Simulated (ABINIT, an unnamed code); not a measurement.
# How the form of the self-energy moves the gap of ZnCdTeSe (zincblende [001] superlattice) (Pmm2), part 2 of 2

How much does the gap of ZnCdTeSe (zincblende [001] superlattice) (Pmm2) depend on the approximation to the self-energy?

ABINIT 10.8.3; LDA and many-body steps on it, plane waves. Known limits of the many-body steps: not at the basis limit; mesh may overstate the screening; no spin-orbit coupling; coarse k mesh.

So far. Step 4 (G0W0, Godby-Needs plasmon pole): The gap on the mesh goes from 0.47 eV to 1.29 eV, a correction of +0.82 eV. Step 5 (G0W0, von der Linden-Horsch plasmon pole): Against G0W0 in ABINIT (4×4×2 mesh, 135 bands, screening to 176.9 eV, Godby-Needs plasmon pole), the gap moves by −0.005 eV.

The structure was built from a prototype and need not be the compound's stable phase.

**6. G0W0, Engel-Farid plasmon pole**

Level of this step: G0W0 on LDA, plane waves, norm-conserving pseudopotentials (ABINIT).

File run.abi:

```
acell 3*1.0 Angstrom
rprim 
  4.255382961394 0.000000000000 0.000000000000
  0.000000000000 4.206841292762 0.000000000000
  0.000000000000 0.000000000000 6.017789076836
ntypat 4
znucl 48 34 30 52
natom 4
typat 1 2 3 4
xred 
  0.000000000000 0.000000000000 0.143895198436
  0.500000000000 0.000000000000 0.394773256950
  0.500000000000 0.500000000000 0.608127872550
  0.000000000000 0.500000000000 0.851553511565
pp_dirpath "pseudos"
pseudos "Cd.upf, Se.upf, Zn.upf, Te.upf"
ecut 48
ngkpt 4 4 2
nshiftk 1
shiftk 0 0 0
kptopt 1
chksymbreak 0
istwfk *1
occopt 1
irdwfk 1
optdriver 4
nband 135
gwcalctyp 0
ecutsigx 48
symsigma 1
nkptgw 1
kptgw 
  0.0000000000 0.0000000000 0.0000000000
bdgw 
  43 46
ecuteps 6.5
irdscr 1
ppmodel 4
indata_prefix "in"
outdata_prefix "out"
tmpdata_prefix "tmp"
```

On the command line:

```bash
> OMP_NUM_THREADS=1 mpirun -n 4 abinit run.abi > log
```

Numbers of over 12 decimals in the logs are rounded to 6 here.

The program printed:

```text
.Version 10.8.3 of ABINIT. v10.8.2 released Aug 2026.

 Symmetries : space group Pm m 2 (# 25); Bravais oP (primitive ortho.)
[... echo of the input left out ...]
== DATASET  1 ==================================================================
-   mpi_nproc: 4, omp_nthreads: 1 (-1 if OMP is not activated)

--- !DatasetInfo
iteration_state: {dtset: 1, }
dimensions: {natom: 4, nkpt: 18, mband: 135, nsppol: 1, nspinor: 1, nspden: 1, mpw: 11595, }
cutoff_energies: {ecut:  48.0, pawecutdg:  -1.0, }
[...]
44   5.219 -15.538 -17.355   1.783   0.807  -0.239 -15.566  -0.028   5.191
       45   5.686 -13.075  -8.859  -3.320   0.821  -0.218 -12.340   0.736   6.422
       46   7.668 -11.132  -6.979  -3.531   0.822  -0.216 -10.621   0.511   8.179

== END DATASET(S) ==============================================================
================================================================================

 -outvars: echo values of variables after computation  --------
           etotal      0.0000000000E+00
            nband         135
             nkpt          18
          spgroup          25
 [... the other variables as echoed above ...]

 Calculation completed.
```

This step gave:

| Item | Value |
| --- | --- |
| G0W0 gap on the points computed | 1.231 eV |
| starting gap on the mesh | 0.4669 eV |
| k of the valence top | 0, 0, 0 |
| k of the conduction bottom | 0, 0, 0 |
| least direct G0W0 gap on the computed points | 1.231 eV |

Against G0W0 in ABINIT (4×4×2 mesh, 135 bands, screening to 176.9 eV, Godby-Needs plasmon pole), the gap moves by −0.059 eV.

**7. One-shot Hartree-Fock**

This step: one-shot Hartree-Fock on LDA, plane waves, norm-conserving pseudopotentials.

run.abi, as its differences from that of step 6:

```diff
@@ -26,4 +26,4 @@
 optdriver 4
-nband 135
-gwcalctyp 0
+nband 48
+gwcalctyp 5
 ecutsigx 48
@@ -35,5 +35,4 @@
   43 46
-ecuteps 6.5
-irdscr 1
-ppmodel 4
+ixc_sigma 40
+fftgw 31
 indata_prefix "in"
```

The program printed:

```text
.Version 10.8.3 of ABINIT. v10.8.2 released Aug 2026.

 Symmetries : space group Pm m 2 (# 25); Bravais oP (primitive ortho.)
[... echo of the input left out ...]
== DATASET  1 ==================================================================
-   mpi_nproc: 4, omp_nthreads: 1 (-1 if OMP is not activated)

--- !DatasetInfo
iteration_state: {dtset: 1, }
dimensions: {natom: 4, nkpt: 18, mband: 48, nsppol: 1, nspinor: 1, nspden: 1, mpw: 11595, }
cutoff_energies: {ecut:  48.0, pawecutdg:  -1.0, }
[...]
44   5.219 -15.538 -17.355   0.000   1.000   0.000 -17.355  -1.817   3.401
       45   5.686 -13.075  -8.859   0.000   1.000   0.000  -8.859   4.216   9.902
       46   7.668 -11.132  -6.979   0.000   1.000   0.000  -6.979   4.153  11.820

== END DATASET(S) ==============================================================
================================================================================

 -outvars: echo values of variables after computation  --------
           etotal      0.0000000000E+00
            nband          48
             nkpt          18
          spgroup          25
 [... the other variables as echoed above ...]

 Calculation completed.
```

This step gave:

| Property | Result |
| --- | --- |
| quasiparticle gap on the points computed | 6.501 eV |
| starting gap on the mesh | 0.4669 eV |
| k of the valence top | 0, 0, 0 |
| k of the conduction bottom | 0, 0, 0 |
| least direct quasiparticle gap on the computed points | 6.501 eV |

Against G0W0 in ABINIT (4×4×2 mesh, 135 bands, screening to 176.9 eV, Godby-Needs plasmon pole), the gap moves by +5.211 eV.

**8. The runs together**

| run | mesh | bands | screening cutoff (eV) | DFT gap (eV) | gap on the mesh (eV) | direct (eV) | ε∞ used |
| --- | --- | --- | --- | --- | --- | --- | --- |
| G0W0, Godby-Needs plasmon pole | 4×4×2 | 135 | 176.9 | 0.467 | 1.290 | 1.290 | 46.83 |
| G0W0, von der Linden-Horsch plasmon pole | 4×4×2 | 135 | 176.9 | 0.467 | 1.285 | 1.285 | 46.83 |
| G0W0, Engel-Farid plasmon pole | 4×4×2 | 135 | 176.9 | 0.467 | 1.231 | 1.231 | 46.83 |
| one-shot Hartree-Fock | 4×4×2 | - | - | 0.467 | 6.501 | 6.501 | - |

**9. What came out**

```
G0W0, Godby-Needs plasmon pole           : 1.290 eV
G0W0, von der Linden-Horsch plasmon pole : 1.285 eV
G0W0, Engel-Farid plasmon pole           : 1.231 eV
one-shot Hartree-Fock                    : 6.501 eV
known limits                             : not at the basis limit; mesh may overstate the screening; no spin-orbit coupling; coarse k mesh
```

**Reading.** G0W0, von der Linden-Horsch plasmon pole: −0.005 eV against G0W0, Godby-Needs plasmon pole. G0W0, Engel-Farid plasmon pole: −0.059 eV against G0W0, Godby-Needs plasmon pole. One-shot Hartree-Fock: +5.211 eV against G0W0, Godby-Needs plasmon pole. Bare exchange alone opens the gap to 6.50 eV; against G0W0, correlation takes back 5.21 eV. Bands and cutoff are finite, so the gap is not at the basis limit. The miss can reach some tenths of an eV and take either sign; the mesh is an error of its own. In the G0W0 runs levels were corrected at 1 k point alone, so a gap called «on the mesh» is the least over those, and an edge elsewhere would be missed. The 4×4×2 mesh is coarse for this cell, which bears on the long-range parts of exchange and screening. For the LDA start: The RPA ε∞ on this mesh reaches over 25; with a narrow direct gap a coarse mesh can overstate it, and the correction is then too small. The many-body steps are scalar-relativistic: spin-orbit coupling is not in them.

[Paths, hosts, dates, memory and timing lines, banners, echoed tables and standing remarks are left out of the program output.]

[Logs are printed without paths, hosts, clocks, repeated set-up lines and the standing remarks that a program may print on its own settings, such as how far it seeks lower states.]

[Runs of the session that timed out or met a known fault of the program may be left out.]

[Hosts, paths, dates, database ids (printed as entryN), source tags and the programs' standing remarks are cut or masked in the printed files.]

[G0W0 gaps are taken among the corrected bands and points alone; a level outside them can change the order at an edge.]

[Where the unnamed code stands beside ABINIT at settings called matched, ABINIT's density can come from a denser mesh and the files from another edition; pairs whose starting gaps differed by over 0.03 eV were left out, so agreement reads better than it is.]
